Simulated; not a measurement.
## 1T-VSSe monolayer: dipole of the cell against applied field, fitted and tested on a withheld row

System: 1T-VSSe monolayer, 1 Se, 1 V and 1 S in the cell. Cell as run: a = 3.223, b = 3.223, c = 21.056 Å, angles 90.0, 90.0, 120.0°, 3 atoms. From the study “1T-VSSe monolayer in a perpendicular field”.

Method: plane-wave DFT, PBE-D3(BJ), built-in PAW; response to a field along the normal, atoms held. The program's warnings: xc potential rough in thin density. There is no gap over 0.03 eV, with or without the field. For an open d or f shell that can be the fault of a semilocal functional without a Hubbard term. Spin-orbit coupling is left out.

The table, with one value held back:

```
applied field (V/Å)  dipole of the cell (e·Å)
               -0.3                   -0.1052
               -0.1                         ?
                  0                   -0.0274
                0.1                   -0.0014
                0.5                    0.1027
```

Choose a law, fit it, and give the withheld dipole of the cell (applied field = -0.1 V/Å).

**Law.** In a weak field the induced dipole is proportional to the field, so the points should lie on a straight line whose intercept is the permanent dipole. In symbols, p = c0 + c1 F, with dipole of the cell in e·Å.

**Fit.** Least squares on 4 rows: the means are 0.075 for F and -0.007825 for the value; the sums about the means are Sxx = 0.3275 and Sxy = 0.0851175. So c1 = Sxy/Sxx = 0.259901 and c0 = -0.007825 − c1 × 0.075 = -0.027318.

```
applied field (V/Å)  computed       fit  computed − fit
               -0.3   -0.1052  -0.10529         0.00009
                  0   -0.0274  -0.02732        -0.00008
                0.1   -0.0014  -0.00133        -0.00007
                0.5    0.1027   0.10263         0.00007
```

The slope, 0.26 e Å²/V, is the response of the cell; times 14.40 eV Å it is a polarisability volume α of 3.74 Å³. Over the cell's area of 8.994 Å², 4πα/A = 5.23 Å, which in a slab model is d (1 − 1/ε).

**Prediction.** At applied field = -0.1 V/Å the law predicts -0.05331 e·Å. The computed value is -0.0533 e·Å, within one unit of its last digit of the prediction. The row lies between fitted rows, so this is an interpolation. The miss is of the size of the rounding of the printed values.

Measured cost of this study's runs, whether or not they are used above (PBE-D3(BJ), spin-polarised, VSeS, 3 atoms, k-mesh 18×18×1, cutoff 420 eV), all on 4 threads of Intel Xeon Platinum 8488C (Sapphire Rapids), shared host:

| run | runs | wall time |
| --- | --- | --- |
| SCF, bands and DOS | 2 | 16 s each |
| SCF and bands | 3 | 9.8 to 10 s each |

[Logs are printed without paths, hosts, clocks, repeated set-up lines and the standing remarks that a program may print on its own settings, such as how far it seeks lower states.]

[Hosts, paths, dates, database ids (printed as entryN), source tags and the programs' standing remarks are cut or masked in the printed files.]

[Maps of the electrostatic potential energy from the program leave out the sawtooth potential of an applied field or a dipole correction, so their vacuum need not be flat; planar profiles and work functions include it.]
